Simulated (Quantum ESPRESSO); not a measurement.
# NH on Zr(0001), hcp start, 2x2 cell: work function, bands and core levels, part 4 of 5

Wanted: core-level shifts and unfolded surface bands for NH on Zr(0001), hcp start, 2x2 cell.

Quantum ESPRESSO 7.5; DFT, PBE, plane waves, ultrasoft GBRV pseudopotentials, scalar-relativistic.

So far, work function, upper face (eV): step 5 (planar potential and vacuum level) 3.36.

**6. Projected DOS and spectra**

projwfc.x splits the states by atom and shell, which the spectra need, since each shell has its own cross section.

The input, projwfc.in:

```
&projwfc
  prefix = 'pes'
  outdir = './tmp'
  filpdos = 'pes'
  ngauss = 0
  degauss = 0.01102
  DeltaE = 0.05
  Emin = -26.12
  Emax = 15.88
/
```

The run is started by

```
$ OMP_NUM_THREADS=1 mpirun -n 4 projwfc.x -in projwfc.in > projwfc.out
```

The log of the run:

```text
[banner, memory and clock lines left out]
Program PROJWFC v.7.5 starts

          URL

     ./tmp/pes.save/

     IMPORTANT: XC functional enforced from input :
     Exchange-correlation= PBE
                           (   1   4   3   4   0   0   0)
     Any further DFT definition will be discarded
     Please, verify this is what you really want

     Check: negative core charge=   -0.000001

     negative rho (up, down):  9.666E-01 0.000E+00

     Adding external electric field

     Computed dipole along edir(3) :
        Dipole                0.3115 Ry au,          0.7917 Debye
        Dipole field          0.0006 Ry au,

        Potential amp.       -0.0582 Ry
        Total length         45.2355 bohr

     Gaussian broadening (read from input): ngauss,degauss=   0    0.011020

     Calling projwave ....
     one sub-group per band group will be used

     linear algebra parallelized on   4 procs

  Problem Sizes
  natomwfc =          213
  nx       =          107
  nbnd     =          124
  nkstot   =           20
  npwx     =         6636
  nkb      =          298

     Atomic states used for projection
     (read from pseudopotential files):

     state #   1: atom   1 (H  ), wfc  1 (l=0 m= 1)
     state #   2: atom   2 (N  ), wfc  1 (l=0 m= 1)
     state #   3: atom   2 (N  ), wfc  2 (l=1 m= 1)
     state #   4: atom   2 (N  ), wfc  2 (l=1 m= 2)
     state #   5: atom   2 (N  ), wfc  2 (l=1 m= 3)
     state #   6: atom   3 (Zr ), wfc  1 (l=0 m= 1)
     state #   7: atom   3 (Zr ), wfc  2 (l=1 m= 1)
     state #   8: atom   3 (Zr ), wfc  2 (l=1 m= 2)
     state #   9: atom   3 (Zr ), wfc  2 (l=1 m= 3)
     state #  10: atom   3 (Zr ), wfc  3 (l=2 m= 1)
     state #  11: atom   3 (Zr ), wfc  3 (l=2 m= 2)
     state #  12: atom   3 (Zr ), wfc  3 (l=2 m= 3)
     state #  13: atom   3 (Zr ), wfc  3 (l=2 m= 4)
     state #  14: atom   3 (Zr ), wfc  3 (l=2 m= 5)
     state #  15: atom   3 (Zr ), wfc  4 (l=0 m= 1)
     state #  16: atom   3 (Zr ), wfc  5 (l=1 m= 1)
     state #  17: atom   3 (Zr ), wfc  5 (l=1 m= 2)
     state #  18: atom   3 (Zr ), wfc  5 (l=1 m= 3)
     state #  19: atom   4 (Zr ), wfc  1 (l=0 m= 1)
     state #  20: atom   4 (Zr ), wfc  2 (l=1 m= 1)
     state #  21: atom   4 (Zr ), wfc  2 (l=1 m= 2)
[...]
state # 206: atom  18 (Zr ), wfc  3 (l=2 m= 2)
     state # 207: atom  18 (Zr ), wfc  3 (l=2 m= 3)
     state # 208: atom  18 (Zr ), wfc  3 (l=2 m= 4)
     state # 209: atom  18 (Zr ), wfc  3 (l=2 m= 5)
     state # 210: atom  18 (Zr ), wfc  4 (l=0 m= 1)
     state # 211: atom  18 (Zr ), wfc  5 (l=1 m= 1)
     state # 212: atom  18 (Zr ), wfc  5 (l=1 m= 2)
     state # 213: atom  18 (Zr ), wfc  5 (l=1 m= 3)

 k =   0.0000000000  0.0000000000  0.0000000000
==== e(   1) =   -45.16924 eV ====
     psi = 0.238*[# 175]+0.217*[# 188]+0.217*[# 162]+0.217*[# 201]+0.016*[# 133]
          +0.016*[# 146]+0.016*[# 159]+0.016*[# 120]+0.003*[# 119]+0.004*[# 132]
          +0.004*[# 145]+0.004*[# 158]+0.002*[# 110]+0.002*[# 123]+0.002*[# 136]
          +0.002*[# 149]+0.002*[# 171]+0.002*[# 197]+0.002*[# 210]+0.002*[# 166]
          +0.002*[# 179]+0.002*[# 184]+0.002*[# 192]+0.002*[# 205]
    |psi|^2 = 1.000
==== e(   2) =   -45.12516 eV ====
     psi = 0.549*[#   6]+0.117*[#  32]+0.114*[#  19]+0.111*[#  45]+0.015*[#  68]
          +0.015*[#  94]+0.015*[# 107]+0.011*[#  81]+0.003*[#  28]+0.003*[#  54]
          +0.003*[#  67]+0.003*[#  93]+0.003*[# 106]+0.003*[#  41]+0.003*[#  58]
          +0.003*[#  84]+0.003*[#  97]+0.003*[#  80]+0.002*[#  23]+0.002*[#  36]
          +0.002*[#  49]+0.001*[#  71]
    |psi|^2 = 1.000
==== e(   3) =   -45.08453 eV ====
     psi = 0.692*[# 175]+0.086*[# 188]+0.084*[# 162]+0.082*[# 201]+0.017*[# 184]
          +0.005*[# 169]+0.004*[# 196]+0.004*[# 209]+0.003*[# 135]+0.003*[# 147]
          +0.003*[# 160]+0.002*[# 171]+0.002*[# 197]+0.002*[# 210]+0.001*[# 120]
          +0.001*[# 179]+0.001*[# 129]+0.001*[# 195]+0.001*[# 208]
    |psi|^2 = 1.000
==== e(   4) =   -45.08174 eV ====
     psi = 0.586*[# 188]+0.315*[# 162]+0.043*[# 201]+0.014*[# 197]+0.008*[# 171]
          +0.004*[# 208]+0.003*[# 148]+0.003*[# 170]+0.003*[# 182]+0.003*[# 183]
          +0.002*[# 121]+0.002*[# 122]+0.002*[# 134]
    |psi|^2 = 1.000
==== e(   5) =   -45.08169 eV ====
     psi = 0.588*[# 201]+0.314*[# 162]+0.041*[# 188]+0.014*[# 210]+0.008*[# 171]
          +0.004*[# 195]+0.003*[# 161]+0.003*[# 170]+0.003*[# 182]+0.003*[# 183]
          +0.002*[# 121]+0.002*[# 122]+0.002*[# 134]
    |psi|^2 = 1.000
==== e(   6) =   -45.04754 eV ====
     psi = 0.379*[#   6]+0.197*[#  32]+0.184*[#  19]+0.172*[#  45]+0.019*[#  15]
          +0.006*[#  81]+0.004*[#  26]+0.003*[#  40]+0.003*[#  53]+0.003*[#  70]
          +0.003*[#  71]+0.002*[#  10]+0.002*[#  95]+0.002*[# 108]+0.001*[#   3]
          +0.001*[#  80]+0.001*[#  68]+0.001*[#  94]+0.001*[#  52]+0.001*[#  64]
          +0.001*[# 107]
    |psi|^2 = 1.000
==== e(   7) =   -45.00914 eV ====
     psi = 0.569*[#  32]+0.326*[#  19]+0.043*[#  45]+0.015*[#  41]+0.008*[#  28]
          +0.004*[#  52]+0.003*[#  96]+0.003*[#  13]+0.003*[#  14]+0.002*[#  27]
          +0.002*[#   4]+0.002*[#   5]+0.002*[#  69]+0.002*[#  82]+0.002*[#  83]

    |psi|^2 = 1.000
==== e(   8) =   -45.00759 eV ====
     psi = 0.598*[#  45]+0.299*[#  19]+0.041*[#  32]+0.015*[#  54]+0.008*[#  28]
          +0.004*[#  39]+0.003*[# 109]+0.003*[#  13]+0.003*[#  14]+0.003*[#  27]
[...]
+0.001*[#  41]
    |psi|^2 = 1.000
==== e(   9) =   -44.83465 eV ====
     psi = 0.167*[# 110]+0.126*[# 149]+0.125*[# 123]+0.125*[# 136]+0.080*[#  84]
[...]
+0.001*[# 175]
    |psi|^2 = 1.000
==== e(  10) =   -44.75945 eV ====
     psi = 0.154*[#  84]+0.153*[#  58]+0.152*[#  97]+0.125*[# 110]+0.092*[#  71]
[...]
+0.001*[# 201]
    |psi|^2 = 1.000
==== e(  11) =   -44.73571 eV ====
     psi = 0.570*[# 110]+0.095*[# 149]+0.093*[# 123]+0.091*[# 136]+0.055*[#  71]
[...]
+0.001*[# 143]
    |psi|^2 = 1.000
==== e(  12) =   -44.72957 eV ====
     psi = 0.426*[# 149]+0.232*[# 123]+0.147*[#  84]+0.080*[#  58]+0.031*[# 136]
[...]
+0.001*[# 173]+0.001*[# 186]+0.001*[# 187]
    |psi|^2 = 1.000
==== e(  13) =   -44.72949 eV ====
     psi = 0.431*[# 136]+0.228*[# 123]+0.148*[#  97]+0.078*[#  58]+0.031*[# 149]
[...]
+0.001*[# 173]+0.001*[# 186]+0.001*[# 187]+0.001*[#  66]
    |psi|^2 = 1.000
==== e(  14) =   -44.70228 eV ====
     psi = 0.429*[#  84]+0.230*[#  58]+0.149*[# 149]+0.080*[# 123]+0.031*[#  97]
[...]
+0.001*[# 122]+0.001*[# 134]+0.001*[# 106]
    |psi|^2 = 1.000
==== e(  15) =   -44.70217 eV ====
     psi = 0.429*[#  97]+0.230*[#  58]+0.148*[# 136]+0.080*[# 123]+0.031*[#  84]
[...]
+0.001*[# 122]+0.001*[# 134]+0.001*[#  93]
    |psi|^2 = 1.000
==== e(  16) =   -44.69173 eV ====
     psi = 0.703*[#  71]+0.050*[#  97]+0.049*[#  58]+0.048*[#  84]+0.048*[# 110]
[...]
+0.002*[# 147]+0.002*[# 160]+0.001*[#  25]
    |psi|^2 = 1.000
[...]
+0.001*[# 165]
[...]
+0.001*[# 151]+0.001*[# 159]
[...]
+0.001*[# 151]
[...]
+0.001*[#  99]+0.001*[# 139]+0.001*[# 152]
[...]
+0.001*[#  43]+0.001*[#  56]+0.001*[#  94]
[...]
+0.001*[#  56]+0.001*[#  43]+0.001*[# 107]
[...]
+0.001*[# 147]+0.001*[# 160]
[...]
+0.001*[# 160]
[...]
+0.001*[#  29]+0.001*[#  70]+0.001*[#  42]+0.001*[#  55]
[...]
+0.001*[# 160]
[...]
+0.001*[#   5]
[...]
+0.001*[#   5]
[...]
+0.002*[# 185]+0.001*[#   2]+0.001*[#  35]+0.001*[#  48]
[...]
+0.001*[#  34]+0.002*[# 203]+0.001*[#  47]
[...]
+0.002*[# 190]+0.001*[#  47]+0.001*[#  34]
[...]
+0.002*[#  72]+0.002*[#  59]+0.002*[#  85]+0.002*[#  98]
[...]
+0.001*[# 211]
[...]
+0.001*[# 198]
[...]
+0.001*[# 213]
[...]
+0.001*[#  15]
[...]
+0.001*[# 165]+0.001*[#  47]
[...]
+0.001*[# 165]
[...]
+0.002*[# 152]+0.001*[# 138]+0.001*[# 126]+0.001*[# 139]
[...]
+0.001*[# 125]+0.001*[# 126]+0.001*[# 138]
[...]
+0.001*[# 152]+0.001*[#  85]+0.001*[# 125]+0.001*[# 202]
[...]
+0.001*[# 139]+0.001*[# 189]
[...]
+0.001*[# 191]+0.001*[# 204]+0.001*[#  16]
[...]
+0.001*[#  48]+0.001*[#  95]+0.001*[# 135]
[...]
+0.001*[#  20]+0.001*[#  34]+0.001*[# 151]
[...]
+0.001*[# 202]+0.001*[#  20]+0.001*[# 138]
[...]
+0.001*[#  35]+0.001*[# 178]+0.001*[#  48]+0.001*[#  96]
[...]
+0.002*[# 122]+0.002*[# 161]
[...]
+0.002*[# 148]+0.002*[# 121]
[...]
+0.001*[#  48]+0.001*[#  15]
[...]
+0.001*[#  56]+0.001*[#  16]+0.001*[#  38]+0.001*[#  51]
[...]
+0.002*[#  40]+0.002*[#  53]
[...]
+0.001*[# 160]+0.001*[# 213]
[...]
+0.001*[# 160]+0.001*[# 200]
[...]
+0.001*[#  41]+0.001*[#  95]
[...]
+0.001*[#  54]+0.001*[# 108]
[...]
+0.001*[# 101]+0.001*[# 102]+0.001*[# 143]+0.001*[# 213]
[...]
+0.001*[#  29]+0.001*[#  88]+0.001*[# 200]
[...]
+0.001*[#  53]+0.001*[#  68]+0.001*[#  29]
[...]
+0.001*[# 125]
[...]
+0.001*[#  23]+0.001*[#  34]+0.001*[#  36]+0.001*[#  47]
[...]
+0.001*[#   3]+0.001*[#   1]+0.001*[# 110]
[...]
+0.001*[# 174]
[...]
+0.001*[# 210]+0.001*[# 168]
[...]
+0.001*[#  61]+0.001*[# 176]
[...]
+0.001*[# 158]+0.001*[#  15]+0.001*[# 123]
[...]
+0.001*[# 169]+0.001*[#  29]
[...]
+0.001*[#  29]+0.001*[# 133]+0.001*[# 141]+0.001*[# 153]
[...]
+0.001*[#  65]
[...]
+0.001*[# 187]+0.001*[#  36]+0.001*[# 161]+0.001*[# 186]
[...]
+0.001*[# 189]+0.001*[# 199]+0.001*[# 202]+0.001*[# 212]
[...]
+0.001*[#  30]
[...]
+0.007*[#
[... cut ...]

[...]
+0.001*[# 122]
[...]
+0.001*[#  55]+0.001*[# 119]+0.001*[# 172]
[...]
+0.001*[# 106]
[...]
+0.001*[# 134]+0.001*[# 147]+0.001*[# 178]
[...]
+0.001*[#  98]+0.001*[# 125]
[...]
+0.001*[# 177]+0.001*[#  35]+0.001*[#  69]+0.001*[# 134]
[...]
+0.001*[#  86]+0.001*[# 139]
[...]
+0.002*[# 113]+0.001*[# 152]
[...]
+0.001*[# 191]+0.001*[#  35]
[...]
+0.002*[# 204]+0.002*[#  48]+0.001*[# 113]+0.001*[# 190]
[...]
+0.002*[#  47]+0.001*[#  73]+0.001*[#  86]+0.001*[# 138]
[...]
+0.001*[#  34]
[...]
+0.001*[#  35]+0.001*[#  18]+0.001*[#  81]
    |psi|^2 = 0.994
==== e(  66) =    -2.98761 eV ====
     psi = 0.593*[#   3]+0.167*[#   1]+0.034*[#   2]+0.027*[#  26]+0.023*[#  40]
[...]
+0.002*[#  81]+0.001*[#  94]+0.001*[#  35]
    |psi|^2 = 0.996
==== e(  67) =    -0.44669 eV ====
     psi = 0.338*[#   4]+0.113*[#   5]+0.052*[#  54]+0.042*[#  50]+0.028*[#  27]
[...]
+0.001*[#  84]+0.001*[#  86]
    |psi|^2 = 0.998
==== e(  68) =    -0.02311 eV ====
     psi = 0.504*[#   5]+0.168*[#   4]+0.046*[#  37]+0.043*[#  25]+0.027*[#  52]
[...]
+0.001*[#  11]+0.001*[#  90]+0.001*[#  96]+0.001*[#  30]
    |psi|^2 = 0.998
==== e(  69) =     0.11214 eV ====
     psi = 0.053*[#  93]+0.051*[#  80]+0.048*[# 119]+0.047*[# 158]+0.041*[# 108]
[...]
+0.001*[#  61]+0.001*[# 105]+0.001*[# 112]+0.001*[# 127]
    |psi|^2 = 1.000
==== e(  70) =     0.22235 eV ====
     psi = 0.056*[#   4]+0.053*[# 132]+0.053*[# 145]+0.040*[# 160]+0.039*[# 121]
[...]
|psi|^2 = 0.999
==== e(  71) =     0.84501 eV ====
     psi = 0.043*[#  15]+0.042*[# 197]+0.042*[# 184]+0.031*[# 173]+0.031*[# 212]
[...]
+0.001*[# 161]+0.001*[# 167]
    |psi|^2 = 0.999
==== e(  72) =     1.02202 eV ====
     psi = 0.043*[#   4]+0.041*[# 171]+0.041*[# 210]+0.040*[# 133]+0.040*[# 146]
[...]
+0.002*[#  30]+0.002*[#  65]+0.001*[#  20]+0.001*[#  33]+0.001*[#  47]
          +0.001*[#  73]+0.001*[#  91]+0.001*[# 141]+0.001*[# 177]+0.001*[# 190]
          +0.001*[#   2]+0.001*[#   6]+0.001*[# 144]+0.001*[#  37]+0.001*[#  40]
          +0.001*[#  60]+0.001*[#  70]+0.001*[# 123]+0.001*[# 136]+0.001*[#  94]
          +0.001*[# 147]
    |psi|^2 = 0.999
==== e(  73) =     1.64307 eV ====
     psi = 0.059*[#  15]+0.048*[#  53]+0.035*[#  30]+0.034*[# 159]+0.028*[# 120]
          +0.025*[#  54]+0.025*[#  68]+0.025*[# 107]+0.022*[# 171]+0.022*[# 210]
          +0.021*[# 141]+0.020*[# 184]+0.020*[#  44]+0.019*[#  49]+0.018*[#  94]
          +0.018*[# 197]+0.018*[#  43]+0.017*[#  14]+0.017*[# 199]+0.016*[# 102]
          +0.016*[# 186]+0.016*[#  52]+0.016*[#  76]+0.014*[# 128]+0.012*[# 196]
          +0.012*[#  89]+0.012*[# 173]+0.012*[#  64]+0.011*[# 166]+0.0
```

The job ended after 13 s (4 MPI ranks of Arm Neoverse V2, shared host).

Numbers from this step:

```
share of occupied states in no projected shell : 0.0011 of the occupied states in the window
DOS at the Fermi level                         : 27.19 states/eV/cell
```

The DOS has structure finer than the step of the table below, so its rows give means over 1 eV, whole bins alone (the curve runs from -29.4 to 1.32 eV). Peaks (eV: height): total -26.8: 102, -0.9: 29.6, 0.2: 32.1; Zr 4d -1.9: 17.5, -0.9: 24.8, 0.2: 26.0, 0.9: 26.3; Zr 5p -3.2: 2.76, -2.7: 4.08, -0.8: 3.93, 0.6: 5.43; Zr 5s -26.9: 0.506, -4.0: 1.90, -3.2: 2.39, -2.7: 3.26; N 2p -6.9: 3.79, -4.0: 5.08.

Table of DOS by E, zero at the Fermi level; means over each step; 7 of 8 lines; values in states/eV/cell:

```tsv
E (eV)	total	Zr 4d	Zr 5p	Zr 5s	N 2p	H 1s	N 2s
-28	0.721	0.00458	0.0150	0.00244	0.00225	4.0e-4	0.00402
-27	79.9	0.610	1.31	0.331	0.0646	0.00474	0.0358
-26	15.4	0.0707	0.430	0.0284	0.00136	1.0e-4	3.4e-4
-25	0	0	0	0	0	0	0
-24	0	0	0	0	0	0	0
-23	0	0	0	0	0	0	0
-22	0	0	0	0	0	0	0
-21	0	0	0	0	0	0	0
-20	0	0	0	0	0	0	0
-19	0	0	0	0	0	0	0
-18	0	0	0	0	0	0	0
-17	0	0	0	0	0	0	0
-16	1.12	0.0785	0.107	0.0388	0.0305	0.174	0.682
-15	0.883	0.0620	0.0854	0.0304	0.0241	0.137	0.539
-14	0	0	0	0	0	0	0
-13	0	0	0	0	0	0	0
-12	0	0	0	0	0	0	0
-11	0	0	0	0	0	0	0
-10	0	0	0	0	0	0	0
-9	0	0	0	0	0	0	0
-8	0	0	0	0	0	0	0
-7	2.00	0.267	0.0863	0.0718	1.17	0.330	0.0642
-6	0.00205	2.3e-4	1.0e-4	2.6e-4	0.00108	3.0e-4	6.2e-5
-5	0.977	0.0381	0.233	0.639	0.0628	0.00152	0.00209
-4	6.00	1.10	1.17	1.40	2.31	0.00218	0.00561
-3	8.28	3.58	2.47	2.10	0.119	0.00219	0.00900
-2	17.8	13.1	2.77	1.74	0.182	0.00889	0.0163
-1	22.7	18.9	2.93	0.661	0.130	0.0224	0.0150
0	24.9	19.9	4.24	0.518	0.101	0.0241	0.00855
```

Simulated valence spectra by photon energy, shown to 13 eV, since a deeper line would dwarf them at some energies; the 100 % can be that line's tail at the edge; this run's widths, added to any smearing of the DOS itself: Gaussian 0.6 eV, Lorentzian 0.05 eV plus 0.03 an eV of depth. Table of intensity by binding energy, zero at the Fermi level; values in % of the maximum within 13 eV:

```tsv
binding energy (eV)	21.2 eV	60 eV	250 eV	1486.7 eV	8047.8 eV
-1.0	0.863	0.638	0.966	1.22	2.50
-0.5	5.01	2.56	5.10	5.40	6.77
0.0	45.3	20.8	45.3	46.1	48.2
0.5	86.3	39.3	86.4	87.0	89.1
1.0	97.5	45.8	97.4	97.3	97.3
1.5	76.2	40.5	76.4	76.9	86.4
2.0	67.4	35.6	68.0	70.9	97.7
2.5	45.9	26.2	47.0	51.4	93.0
3.0	18.7	16.7	20.0	23.4	63.8
3.5	10.7	35.6	10.8	11.2	42.7
4.0	19.7	98.1	17.6	12.4	41.5
4.5	9.98	49.9	9.31	7.45	30.5
5.0	1.90	8.63	2.28	3.03	17.5
5.5	0.787	3.35	0.996	1.46	7.00
6.0	0.989	5.04	1.03	1.17	4.07
6.5	4.54	26.7	3.77	2.21	5.36
7.0	8.48	50.5	6.83	3.43	7.21
7.5	2.38	13.9	2.10	1.57	4.46
8.0	0.501	2.78	0.652	1.01	3.68
8.5	0.249	1.36	0.468	0.966	3.70
9.0	0.166	0.938	0.418	0.979	3.83
9.5	0.124	0.755	0.403	1.01	4.01
10.0	0.0982	0.668	0.403	1.06	4.22
10.5	0.0809	0.631	0.415	1.11	4.46
11.0	0.0684	0.627	0.435	1.18	4.73
11.5	-	0.651	0.464	1.25	5.04
12.0	-	0.705	0.506	1.34	5.39
12.5	-	0.802	0.565	1.45	5.79
```

Maxima picked by a test of local sharpness, so broad peaks and shoulders can be missing; peaks within 0.45 eV of a curve's cut are left out. Valence peaks, by row:

```tsv
photon energy (eV)	binding energy (eV)	height (% of the maximum within 13 eV)	main shell	its share (%)
21.2	6.902	8.885	N 2p	63.39
21.2	4.052	19.94	N 2p	56.44
21.2	0.8516	100	Zr 4d	99.04
60	26.85	243.1	Zr 4p	98.86
60	15.5	31.03	N 2s	84.93
60	6.902	52.88	N 2p	88.82
60	4.052	100	N 2p	93.84
60	0.9016	46.11	Zr 4d	87.11
250	26.85	278.6	Zr 4p	99.13
250	15.5	13.45	N 2s	86.71
250	6.902	7.136	N 2p	51.4
250	4.052	17.74	Zr 4d	49.74
250	0.8516	100	Zr 4d	98.12
1487	26.85	991.9	Zr 4p	99.7
1487	15.5	9.485	N 2s	67.33
1487	4.002	12.45	Zr 4d	57.94
1487	0.8516	100	Zr 4d	95.49
8048	26.85	4157	Zr 4p	99.8
8048	15.55	22.89	N 2s	50.8
8048	6.902	7.369	Zr 4p	38.92
8048	3.952	41.69	Zr 5s	71.43
8048	2.152	98.78	Zr 4d	46.69
8048	0.8516	100	Zr 4d	73
```

The intensity has structure finer than the step of the table below, so its rows give means over 2 eV, whole bins alone (the curve runs from -29.4 to 1.42 eV). Peaks (eV: height): N K -6.9: 51.9, -4.1: 98.8; N K, E along x -4.1: 148; N K, E along y -4.1: 148; N K, E along z -6.9: 154; Zr L-beta2 -1.1: 99.9.

Shapes are the site's partial DOS without matrix elements, which overweights lines from ligand s bands. Intensity against emission energy less the core level's binding energy, zero at the Fermi level; means over each step; values in % of the unpolarised maximum:

```tsv
emission energy less the core level's binding energy (eV)	N K	N K, E along x	N K, E along y	N K, E along z	Zr L-beta2
-28	0.565	0.581	0.581	0.531	1.11
-26	0.500	0.611	0.611	0.279	1.26
-24	0.0624	0.0648	0.0648	0.0577	0.486
-22	0.0397	0.0336	0.0336	0.0521	0.360
-20	0.0436	0.0295	0.0295	0.0719	0.380
-18	0.0756	0.0325	0.0325	0.162	0.485
-16	0.797	0.0410	0.0409	2.31	0.817
-14	0.219	0.0563	0.0563	0.543	0.847
-12	0.161	0.0864	0.0864	0.310	1.03
-10	0.364	0.154	0.154	0.785	1.57
-8	7.93	0.363	0.363	23.1	3.02
-6	13.6	2.09	2.09	36.5	6.47
-4	40.2	59.6	59.6	1.44	22.6
-2	6.80	9.57	9.57	1.25	78.7
0	1.74	2.19	2.19	0.683	64.0
```

Sums over each group's atoms; left-over states aren't shared out by site. Site centres, by row:

```tsv
group	element	shell	occupied states	centre of occupied part (eV)	centre up to the window's top (eV)
adsorbate	H	1s	0.6931	-10.54	-10.16
adsorbate	N	2s	1.377	-14.95	-14.82
adsorbate	N	2p	4.136	-5.156	-4.915
layer 1	Zr	5s	1.869	-4.394	-3.955
layer 1	Zr	4p	23.26	-27	-27
layer 1	Zr	5p	3.26	-5.755	-3.455
layer 1	Zr	4d	11.3	-2.054	-0.9205
layer 2	Zr	5s	1.728	-4.391	-4.167
layer 2	Zr	4p	23.2	-26.67	-26.67
layer 2	Zr	5p	3.503	-5.537	-3.892
layer 2	Zr	4d	11.63	-1.84	-0.86
layer 3	Zr	5s	1.721	-4.393	-4.155
layer 3	Zr	4p	23.21	-26.69	-26.69
layer 3	Zr	5p	3.468	-5.579	-3.886
layer 3	Zr	4d	11.59	-1.841	-0.8579
other layers	Zr	5s	2.015	-3.542	-3.242
other layers	Zr	4p	23.39	-27.02	-27.02
other layers	Zr	5p	3.13	-4.734	-2.632
other layers	Zr	4d	11.42	-1.497	-0.5782
```

Shapes are the site's partial DOS without matrix elements, which overweights lines from ligand s bands. Emission peaks, by row:

```tsv
line	energy (eV)	height (%)
N K	-6.902	52.55
N K	-4.052	100
N K	-1.552	8.197
N K, E along x	-4.052	149.4
N K, E along x	-1.552	11.08
N K, E along y	-4.052	149.4
N K, E along y	-1.552	11.08
N K, E along z	-6.902	156.4
Zr L-beta2	-1.052	100
```

Recipe: projected DOS times atomic cross section and asymmetry factor (unpolarised light, 60° from the beam), occupied states only, Fermi edge at 300 K, a Lorentzian width of 0.05 eV growing by 0.03 eV per eV of binding energy, and a resolution of 0.6 eV. Each atom is damped by exp[−depth/(λ cos θ)], θ = 0° from the normal, λ from the universal curve. Curves are cut 10 eV under the photon energy, above any shell that the free atom's threshold puts out of reach, or at the lower edge of the window: 11.2 eV at 21.2 eV, 29.4 eV at 60 eV, 29.4 eV at 250 eV, 29.4 eV at 1486.7 eV and 29.4 eV at 8047.8 eV. Matrix elements of the solid and inelastic losses aren't modelled, nor non-dipole terms, which matter above 3 keV.

(Continued in part 5 of 5.)

[Logs are printed without paths, hosts, clocks, repeated set-up lines and the standing remarks that a program may print on its own settings, such as how far it seeks lower states.]

[Hosts, paths, dates, database ids (printed as entryN), source tags and the programs' standing remarks are cut or masked in the printed files.]

[Maps of the electrostatic potential energy from the unnamed code leave out the sawtooth potential of an applied field or a dipole correction, so their vacuum need not be flat; work functions include it.]
